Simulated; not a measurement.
## Simulated STM of Pt(110)-(3x1)-Sb surface alloy

Wanted: filled- and empty-state images of Pt(110)-(3x1)-Sb surface alloy.

Calculated with an electronic-structure code; plane-wave DFT, PBE, built-in PAW, in the first sound run; inputs show where later runs differ.

## 1. Set-up

The cell holds 15 atoms: 14 Pt and 1 Sb. Its edges and angles: a = 3.920 Å, b = 8.316 Å, c = 22.892 Å, α = 90.0°, β = 90.0°, γ = 90.0°. Vacuum lies along c.

## 2. Relaxation

The structure is relaxed first, because levels and dipoles at a surface follow the positions of the outer atoms.

File input.yaml:

```yaml
crystal:
  lattice:
    - [3.92, 0.0, 0.0]
    - [0.0, 8.3155757468, 0.0]
    - [0.0, 0.0, 22.8917171645]
  atoms:
    - { symbol: Pt, position: [0.0, 0.0, 0.3713133418] }
    - { symbol: Pt, position: [0.0, 0.33333333, 0.3713133418] }
    - { symbol: Pt, position: [0.0, 0.66666667, 0.3713133418] }
    - { symbol: Pt, position: [0.5, 0.16666667, 0.4318561696] }
    - { symbol: Pt, position: [0.5, 0.5, 0.4318561696] }
    - { symbol: Pt, position: [0.5, 0.83333333, 0.4318561696] }
    - { symbol: Pt, position: [0.0, 0.0, 0.4923989975] }
    - { symbol: Pt, position: [0.0, 0.33333333, 0.4923989975] }
    - { symbol: Pt, position: [0.0, 0.66666667, 0.4923989975] }
    - { symbol: Pt, position: [0.5, 0.16666667, 0.5529418253] }
    - { symbol: Pt, position: [0.5, 0.5, 0.5529418253] }
    - { symbol: Pt, position: [0.5, 0.83333333, 0.5529418253] }
    - { symbol: Pt, position: [0.0, 0.0, 0.6134846531] }
    - { symbol: Pt, position: [0.0, 0.33333333, 0.6134846531] }
    - { symbol: Sb, position: [0.0, 0.66666667, 0.6286866582] }
kpoints:
  mp_grid: { grid: [7, 4, 1] }
hamiltonian:
  xc: pbe
scf:
  occupations: { method: fermi_dirac, width: 0.1 }
  convergence: { dr2_threshold: 1.0e-08 }
efield:
  axis: 3
  dipole_correction: true
  ramp_position: 0.97
  ramp_width: 0.06
relax:
  f_tol: 0.015
  max_steps: 90
  constraints: [{ sites: [0, 1, 2, 3, 4, 5] }]
output:
  write_potential: true
  write_density: true
  volumetric_format: npy
```

Started as:

```
$ dft run input.yaml --threads 4 --pin off --max-ram 12288MiB --backend cpu --events-out ev --progress --plain --runs-dir out
```

Numbers of over 12 decimals in the logs are rounded to 6 here.

Output:

```text
Engine: dft, aarch64-unknown-linux-gnu
Pseudopotentials: kind: paw
Pseudopotential: Pt, paw, valence charge 18, recommended cutoff 420 eV (normal), Pt.paw
Pseudopotential: Sb, paw, valence charge 15, recommended cutoff 420 eV (normal), Sb.paw
Functional definition: PBE
  parameter kappa = 0.804
  parameter beta = 0.066725
  exchange = pbe_x(kappa = kappa, mu = beta*pi^2/3)
  correlation = pbe_c(beta = beta)
Crystal: 15 atoms, lattice volume = 746.203 Å³
Basis set: ecut = 420 eV, 14615 PW (Γ), exchange–correlation on 54×120×320 points (8 copies of the dense FFT grid, shifted against one another)
Bands: 161, of which v1, the nominal top of the filled ones, is band 134 counted from 1 (133 counted from 0)
Symmetry: 4 space group operations
Space group: Pmm2 (ITA 25), of the structure as read, at distance tolerance 9.1e-5 Å
k-points: 12 of 28
Non-local potential: Pt, projectors of the file, l = 0: 3, l = 1: 2, l = 2: 2, l = 3: 1
Non-local potential: Sb, projectors of the file, l = 0: 2, l = 1: 2, l = 2: 2, l = 3: 2
PAW form: soft (Blöchl's): semilocal exchange-correlation on the pseudo side does not see the compensation charge
PAW one-centre angular grid: Pt, 590 points (default); XC on 64 Gauss nodes
PAW one-centre angular grid: Sb, 590 points (default); XC on 64 Gauss nodes
Initial density: superposition of atomic densities (neutral atoms: chi_scale 0, normalization atom), corrected by the library's trained network
Initial wavefunctions: pseudopotential atomic-orbital guess
Functional: x = pbe(κ = 0.804, μ = 0.219515), c = pbe(β = 0.066725)
SCF iter   1: F=—  HF=-181801.264346 eV  |F-HF|=—  |Δ(HF+E_count)|=         —  Δρ=8.40e-3  dr2=4.85e0  ethr=1.77e-3  p=0.060 e·Å  D=1.46e-2 V/Å  ΔV_dip=-0.34 eV  dr2_dipole=1.27e0  V_vac-E_F(+/−)=4.61/4.95 eV  ⟨swp⟩=7.2  Hψ=8084  notcnv=0  defer=73
efield: sawtooth ramp at fractional position 0.9700 (set: `efield.ramp_position`, or a place that a band, a saddle search or an elastic batch's reference lends), width 0.0600; the density the first Hamiltonian is built on has a dipole p = 0.060 e·Å; the dipole correction subtracts the counter field D = 1.46e-2 V/Å, which shifts the + side's vacuum level by -0.34 eV against the − side's; the planar-averaged density in the ramp window peaks in size at 4.4e-6 e/Å³
preconditioner: auto → LDOS  [metal: Δε(μ)=0.020 eV  Ē_g=6.877 eV  σ=0.100 eV  W_gap=0.05  n_scr=168 (ndim 8)  ℏωp=16.4 eV  f_vac=0.614  D(μ)=22.72/eV (n_scr^D=176)  β→1.0]
SCF iter   2: F=—  HF=-181801.176096 eV  |F-HF|=—  |Δ(HF+E_count)|=   8.83e-2  Δρ=4.01e-3  dr2=1.91e-1  ethr=1.77e-3  p=0.107 e·Å  D=2.60e-2 V/Å  ΔV_dip=-0.60 eV  dr2_dipole=9.06e-3  V_vac-E_F(+/−)=4.68/5.28 eV  ⟨swp⟩=1.8  Hψ=2286  notcnv=0  defer=131
SCF iter   3: F=—  HF=-181801.171259 eV  |F-HF|=—  |Δ(HF+E_count)|=   4.84e-3  Δρ=1.87e-3  dr2=1.30e-1  ethr=7.15e-5  p=0.104 e·Å  D=2.51e-2 V/Å  ΔV_dip=-0.57 eV  dr2_dipole=9.76e-3  V_vac-E_F(+/−)=4.63/5.20 eV  ⟨swp⟩=2.0  Hψ=2909  notcnv=0  defer=136
SCF iter   4: F=—  HF=-181801.159067 eV  |F-HF|=—  |Δ(HF+E_count)|=   1.22e-2  Δρ=7.47e-4  dr2=7.33e-3  ethr=4.87e-5  p=0.111 e·Å  D=2.68e-2 V/Å  ΔV_dip=-0.61 eV  dr2_dipole=5.03e-6  V_vac-E_F(+/−)=4.66/5.27 eV  ⟨swp⟩=2.0  Hψ=2640  notcnv=0  defer=136
SCF iter   5: F=—  HF=-181801.158714 eV  |F-HF|=—  |Δ(HF+E_count)|=   3.54e-4  Δρ=2.71e-4  dr2=2.52e-3  ethr=2.75e-6  p=0.111 e·Å  D=2.69e-2 V/Å  ΔV_dip=-0.62 eV  dr2_dipole=9.96e-6  V_vac-E_F(+/−)=4.66/5.27 eV  ⟨swp⟩=2.8  Hψ=2883  notcnv=0  defer=136
SCF iter   6: F=—  HF=-181801.158558 eV  |F-HF|=—  |Δ(HF+E_count)|=   1.56e-4  Δρ=1.29e-4  dr2=3.54e-4  ethr=9.46e-7  p=0.112 e·Å  D=2.71e-2 V/Å  ΔV_dip=-0.62 eV  dr2_dipole=8.48e-9  V_vac-E_F(+/−)=4.66/5.28 eV  ⟨swp⟩=1.2  Hψ=1798  notcnv=0  defer=136
SCF iter   7: F=—  HF=-181801.158582 eV  |F-HF|=—  |Δ(HF+E_count)|=   2.41e-5  Δρ=5.54e-5  dr2=5.70e-5  ethr=1.33e-7  p=0.112 e·Å  D=2.71e-2 V/Å  ΔV_dip=-0.62 eV  dr2_dipole=1.10e-7  V_vac-E_F(+/−)=4.66/5.28 eV  ⟨swp⟩=2.0  Hψ=2650  notcnv=0  defer=136
SCF iter   8: F=—  HF=-181801.158584 eV  |F-HF|=—  |Δ(HF+E_count)|=   2.83e-6  Δρ=2.25e-5  dr2=8.38e-6  ethr=2.14e-8  p=0.112 e·Å  D=2.71e-2 V/Å  ΔV_dip=-0.62 eV  dr2_dipole=2.19e-9  V_vac-E_F(+/−)=4.66/5.28 eV  ⟨swp⟩=2.2  Hψ=2672  notcnv=0  defer=136
SCF iter   9: F=—  HF=-181801.157538 eV  |F-HF|=—  |Δ(HF+E_count)|=   1.05e-3  Δρ=1.01e-5  dr2=1.68e-6  ethr=3.14e-9  p=0.112 e·Å  D=2.71e-2 V/Å  ΔV_dip=-0.62 eV  dr2_dipole=1.71e-8  V_vac-E_F(+/−)=4.66/5.28 eV  ⟨swp⟩=2.1  Hψ=2752  notcnv=0  defer=132
SCF iter  10: F=—  HF=-181801.157538 eV  |F-HF|=—  |Δ(HF+E_count)|=   1.05e-7  Δρ=3.61e-6  dr2=2.57e-7  ethr=6.28e-10  p=0.112 e·Å  D=2.71e-2 V/Å  ΔV_dip=-0.62 eV  dr2_dipole=4.58e-9  V_vac-E_F(+/−)=4.66/5.28 eV  ⟨swp⟩=2.0  Hψ=2671  notcnv=0  defer=132
SCF iter  11: F=—  HF=-181801.157538 eV  |F-HF|=—  |Δ(HF+E_count)|=   2.55e-7  Δρ=1.62e-6  dr2=3.45e-8  ethr=9.64e-11  p=0.112 e·Å  D=2.71e-2 V/Å  ΔV_dip=-0.62 eV  dr2_dipole=6.12e-10  V_vac-E_F(+/−)=4.66/5.28 eV  ⟨swp⟩=2.0  Hψ=2686  notcnv=0  defer=132
SCF iter  12: F=-181801.157538 eV  HF=-181801.157538 eV  |F-HF|=3.90e-8  |Δ(HF+E_count)|=   1.40e-7  Δρ=7.45e-7  dr2=9.30e-9  ethr=3.75e-12  p=0.112 e·Å  D=2.71e-2 V/Å  ΔV_dip=-0.62 eV  dr2_dipole=4.15e-10  V_vac-E_F(+/−)=4.66/5.28 eV  ⟨swp⟩=9.0  Hψ=12665  notcnv=0
SCF 1 converged in 12 iterations: F = -181801.157538 eV  dr2 = 9.30e-9
  greatest PAW one-centre occupation: 1.000 electrons in one spin orbital (limit 2), on the Pt atom at site 7 (counted from 0), in its partial waves of l = 0
relax step   1: F+E_penalty+E_count = -181801.15753843 eV  Δ(F+E_penalty+E_count) = +0.000e0 eV  max|allowed force component| = 1.569e0 eV/Å  Δτ_max = 0.0000 Å  (12 SCF iters, accepted)
Initial density: handed on by an earlier stage of this run
Initial wavefunctions: those handed on with the density
iter 1 solved again at ethr=1.56e-4 eV; its pass at ethr=3.10e-3 eV (dr2=4.17e-1 eV) is discarded
SCF iter   1: F=—  HF=-181801.678098 eV  |F-HF|=—  |Δ(HF+E_count)|=         —  Δρ=8.29e-3  dr2=4.24e-1  ethr=1.56e-4  p=0.112 e·Å  D=2.71e-2 V/Å  ΔV_dip=-0.62 eV  dr2_dipole=2.48e-2  V_vac-E_F(+/−)=4.68/5.30 eV  ⟨swp⟩=1.5  Hψ=7410  notcnv=0  defer=132
[...]
SCF iter  10: F=—  HF=-181801.657171 eV  |F-HF|=—  |Δ(HF+E_count)|=   3.53e-8  Δρ=8.14e-7  dr2=1.15e-8  ethr=1.93e-11  p=0.099 e·Å  D=2.39e-2 V/Å  ΔV_dip=-0.55 eV  dr2_dipole=5.39e-12  V_vac-E_F(+/−)=4.75/5.29 eV  ⟨swp⟩=1.7  Hψ=1935  notcnv=0  defer=133
SCF iter  11: F=-181801.657171 eV  HF=-181801.657171 eV  |F-HF|=5.59e-9  |Δ(HF+E_count)|=   1.16e-8  Δρ=3.46e-7  dr2=1.88e-9  ethr=3.75e-12  p=0.099 e·Å  D=2.39e-2 V/Å  ΔV_dip=-0.55 eV  dr2_dipole=1.15e-10  V_vac-E_F(+/−)=4.75/5.29 eV  ⟨swp⟩=9.0  Hψ=11879  notcnv=0
SCF 3 converged in 11 iterations: F = -181801.657171 eV  dr2 = 1.88e-9
relax step   3: F+E_penalty+E_count = -181801.65717116 eV  Δ(F+E_penalty+E_count) = -1.864e-2 eV  max|allowed force component| = 1.095e-1 eV/Å  Δτ_max = 0.0541 Å  (11 SCF iters, accepted)
[...]
relax step   4: F+E_penalty+E_count = -181801.65885099 eV  Δ(F+E_penalty+E_count) = -1.680e-3 eV  max|allowed force component| = 1.790e-2 eV/Å  Δτ_max = 0.0238 Å  (8 SCF iters, accepted)
SCF iter   1: F=—  HF=-181801.660017 eV  |F-HF|=—  |Δ(HF+E_count)|=         —  Δρ=1.11e-4  dr2=1.74e-4  ethr=1.16e-7  p=0.097 e·Å  D=2.35e-2 V/Å  ΔV_dip=-0.54 eV  dr2_dipole=4.05e-5  V_vac-E_F(+/−)=4.76/5.29 eV  ⟨swp⟩=3.0  Hψ=3958  notcnv=0  defer=133
efield: sawtooth ramp at fractional position 0.9700 (set: `efield.ramp_position`, or a place that a band, a saddle search or an elastic batch's reference lends), width 0.0600; the density the first Hamiltonian is built on has a dipole p = 0.097 e·Å; the dipole correction subtracts the counter field D = 2.35e-2 V/Å, which shifts the + side's vacuum level by -0.54 eV against the − side's; the planar-averaged density in the ramp window peaks in size at 2.2e-6 e/Å³
preconditioner: auto → LDOS  [metal: Δε(μ)=0.013 eV  Ē_g=6.952 eV  σ=0.100 eV  W_gap=0.03  n_scr=168 (ndim 8)  ℏωp=16.4 eV  f_vac=0.615  D(μ)=23.09/eV (n_scr^D=184)  β→1.0]
SCF iter   2: F=—  HF=-181801.660002 eV  |F-HF|=—  |Δ(HF+E_count)|=   1.52e-5  Δρ=4.10e-5  dr2=1.76e-5  ethr=6.53e-8  p=0.097 e·Å  D=2.35e-2 V/Å  ΔV_dip=-0.54 eV  dr2_dipole=9.53e-9  V_vac-E_F(+/−)=4.76/5.29 eV  ⟨swp⟩=2.0  Hψ=3173  notcnv=0  defer=133
SCF iter   3: F=—  HF=-181801.658916 eV  |F-HF|=—  |Δ(HF+E_count)|=   1.09e-3  Δρ=1.92e-5  dr2=1.07e-5  ethr=6.59e-9  p=0.097 e·Å  D=2.35e-2 V/Å  ΔV_dip=-0.54 eV  dr2_dipole=1.03e-6  V_vac-E_F(+/−)=4.76/5.29 eV  ⟨swp⟩=2.7  Hψ=3336  notcnv=0  defer=133
SCF iter   4: F=—  HF=-181801.658915 eV  |F-HF|=—  |Δ(HF+E_count)|=   7.45e-7  Δρ=9.65e-6  dr2=1.94e-6  ethr=4.01e-9  p=0.097 e·Å  D=2.35e-2 V/Å  ΔV_dip=-0.54 eV  dr2_dipole=2.61e-7  V_vac-E_F(+/−)=4.76/5.29 eV  ⟨swp⟩=2.0  Hψ=2660  notcnv=0  defer=133
SCF iter   5: F=—  HF=-181801.658915 eV  |F-HF|=—  |Δ(HF+E_count)|=   8.82e-8  Δρ=2.87e-6  dr2=2.44e-7  ethr=7.28e-10  p=0.097 e·Å  D=2.35e-2 V/Å  ΔV_dip=-0.54 eV  dr2_dipole=1.45e-8  V_vac-E_F(+/−)=4.76/5.29 eV  ⟨swp⟩=2.5  Hψ=2815  notcnv=0  defer=133
SCF iter   6: F=—  HF=-181801.658915 eV  |F-HF|=—  |Δ(HF+E_count)|=   8.65e-8  Δρ=1.08e-6  dr2=2.31e-8  ethr=9.14e-11  p=0.097 e·Å  D=2.35e-2 V/Å  ΔV_dip=-0.54 eV  dr2_dipole=1.60e-11  V_vac-E_F(+/−)=4.76/5.29 eV  ⟨swp⟩=2.2  Hψ=2770  notcnv=0  defer=133
SCF iter   7: F=-181801.658915 eV  HF=-181801.658915 eV  |F-HF|=8.00e-9  |Δ(HF+E_count)|=   2.42e-8  Δρ=4.54e-7  dr2=5.04e-9  ethr=3.75e-12  p=0.097 e·Å  D=2.35e-2 V/Å  ΔV_dip=-0.54 eV  dr2_dipole=1.50e-10  V_vac-E_F(+/−)=4.76/5.29 eV  ⟨swp⟩=9.1  Hψ=12622  notcnv=0
SCF 5 converged in 7 iterations: F = -181801.658915 eV  dr2 = 5.04e-9
relax step   5: F+E_penalty+E_count = -181801.65891539 eV  Δ(F+E_penalty+E_count) = -6.440e-5 eV  max|allowed force component| = 5.749e-3 eV/Å  Δτ_max = 0.0028 Å  (7 SCF iters, accepted)
NSCF: frozen V_eff on 12 k-points
the band table was solved once a step of the walk had ended and its energy, with any forces and stress, was formed, with the checks that follow a solve (9547 applications of the Hamiltonian). They found nothing against the state; the energy, forces and stress were not computed again (output.eigenvalues in the input reference)
SCF converged after 7 iterations
Free energy (F): -181801.658915 eV
Harris-Foulkes:  -181801.658915 eV  (|F-HF|=8.00e-9)
Internal energy: -181800.911064 eV  (E = F + TS)
E sigma→0 (E₀):  -181801.284990 eV
Entropy (-TS):   -0.747851 eV (-49.857 meV/atom)
Fermi energy:    3.551417 eV
Dipole field:    D = 0.023497 V/Å  (p = 0.096897 e·Å, saw-weighted, corrected)
Work function:   Φ+ = 4.7565 eV   Φ− = 5.2944 eV
Levels:          The Fermi level and band energies are counted from a zero that moves with the ramp; work functions are not
--- Per-component energies (eV) ---
  E_band       = -6947.604670
  E_kinetic    = 9123.388136
  E_local      = -384987.688469  (includes V_loc(G=0)·N_el)
  E_nonlocal   = 3168.368422
  E_hartree    = 187303.122094
  E_xc         = -3791.750871
  E_vxc        = -4319.558560  (∫ρ·V_xc dr)
  E_paw        = -136935.087609  (= ΣΔE_a)
  E_vpaw       = -4539.253836  (= ΣTr[D̂ρ^β])
  E_aug_tail   = 0.002803  (compensation charges beyond the density's cutoff)
  E_efield     = 0.001138  (sawtooth field / dipole correction)
  E_vefield    = 0.873805  (∫n·V_field dr)
  E_ewald      = 144318.733292
  E_smearing   = -0.747851  (= −TS)
  E_closure    = 0.000000  (closes the sum)
  Σ components = -181801.658915   (vs F -181801.658915, Δ=0.00e0)
--- Forces (eV/Å), atoms counted from 1 ---
  atom   1  Pt     0.00000000    -0.01173339     0.64694460
  atom   2  Pt     0.00000000     0.01173339     0.64694460
  atom   3  Pt     0.00000000     0.00000000     0.58933026
  atom   4  Pt     0.00000000     0.00000000    -0.84280655
  atom   5  Pt     0.00000000     0.18669834    -0.52128243
  atom   6  Pt     0.00000000    -0.18669834    -0.52128243
  atom   7  Pt     0.00000000    -0.00061900     0.00108461
  atom   8  Pt     0.00000000     0.00061900     0.00108461
  atom   9  Pt     0.00000000     0.00000000    -0.00089158
  atom  10  Pt     0.00000000     0.00000000    -0.00574943
  atom  11  Pt     0.00000000     0.00068420     0.00120639
  atom  12  Pt     0.00000000    -0.00068420     0.00120639
  atom  13  Pt     0.00000000     0.00078814     0.00191739
  atom  14  Pt     0.00000000    -0.00078814     0.00191739
  atom  15  Sb     0.00000000     0.00000000     0.00037653
  max |Σ_I F_I| component: 3.20e-7 eV/Å
--- Band table (eV; the first three rows and the last of 12) ---
  k-point 0: bands = [... 130 lower, 3.2747, 3.2774, 3.3832, 3.7088, 3.7231, 3.8089, 3.8264, 3.8962, ... 23 higher]
  k-point 1: bands = [... 130 lower, 3.3983, 3.5395, 3.6360, 3.6720, 3.7035, 3.7263, 3.9228, 3.9839, ... 23 higher]
  k-point 2: bands = [... 130 lower, 3.3586, 3.5067, 3.5695, 3.5995, 3.6535, 3.9940, 4.0097, 4.2672, ... 23 higher]
  k-point 11: bands = [... 130 lower, 3.2879, 3.4841, 3.5550, 3.7202, 3.7881, 3.7955, 3.9533, 4.2930, ... 23 higher]
--- Relaxed structure (5 steps of the walk, 5 accepted, 0 SCFs on fresh bases) ---
  F+E_penalty+E_count = -181801.65891539 eV   max|allowed force component| = 5.749e-3 eV/Å
  atoms:
    - { symbol: Pt, position: [0.0, 1.6666666713405223e-9, 0.371313] }
    - { symbol: Pt, position: [0.0, 0.333333, 0.371313] }
    - { symbol: Pt, position: [0.0, 0.666667, 0.371313] }
    - { symbol: Pt, position: [0.5, 0.166667, 0.431856] }
    - { symbol: Pt, position: [0.5, 0.500000, 0.431856] }
    - { symbol: Pt, position: [0.5, 0.833333, 0.431856] }
    - { symbol: Pt, position: [0, 0.000644644, 0.493571] }
    - { symbol: Pt, position: [0, 0.332689, 0.493571] }
    - { symbol: Pt, position: [0.0, 0.666667, 0.496627] }
    - { symbol: Pt, position: [0.5, 0.166667, 0.560104] }
    - { symbol: Pt, position: [0.5, 0.500585, 0.562120] }
    - { symbol: Pt, position: [0.5, 0.832749, 0.562120] }
    - { symbol: Pt, position: [0, 0.00217373, 0.614849] }
    - { symbol: Pt, position: [0, 0.331160, 0.614849] }
    - { symbol: Sb, position: [0.0, 0.666667, 0.623199] }
```

Wall time 5 min (4 threads of Arm Neoverse V1, shared host); peak memory 2.8 GiB; 19 min of CPU time.

Relaxation path:

| step | energy less that of the first step (eV) | largest force component (eV/Å) |
| --- | --- | --- |
| 1 | 0.0000 | 1.5692 |
| 2 | -0.4810 | 0.2765 |
| 3 | -0.4996 | 0.1095 |
| 4 | -0.5013 | 0.0179 |
| 5 | -0.5014 | 0.0057 |

Forces are held to the 4 operations that the run works with; a distortion that breaks them can't arise in this run.

The atoms that moved most (Å):

```csv
atom,dx,dy,dz,length
Pt11,0.000,0.005,0.210,0.210
Pt12,0.000,-0.005,0.210,0.210
Pt10,0.000,0.000,0.164,0.164
Sb15,0.000,0.000,-0.126,0.126
Pt9,0.000,0.000,0.097,0.097
Pt13,0.000,0.018,0.031,0.036
Pt14,0.000,-0.018,0.031,0.036
Pt7,0.000,0.005,0.027,0.027
```

This step gave:

```yaml
energy_at_zero_smearing: -181801.2850 eV
work_function_upper_face: 4.756 eV
work_function_lower_face: 5.294 eV
dipole_along_the_normal: 0.09690 e·Å
step_between_the_vacuum_levels: -0.5379 eV
```

The relaxation took 5 steps and lowered the energy by 0.50 eV; the largest force on the free atoms ends at 0.0057 eV/Å.

The work function of the upper face is 4.76 eV.

[end of part 1 of 4]

[Logs are printed without paths, hosts, clocks, repeated set-up lines and the standing remarks that a program may print on its own settings, such as how far it seeks lower states.]

[Hosts, paths, dates, database ids (printed as entryN), source tags and the programs' standing remarks are cut or masked in the printed files.]
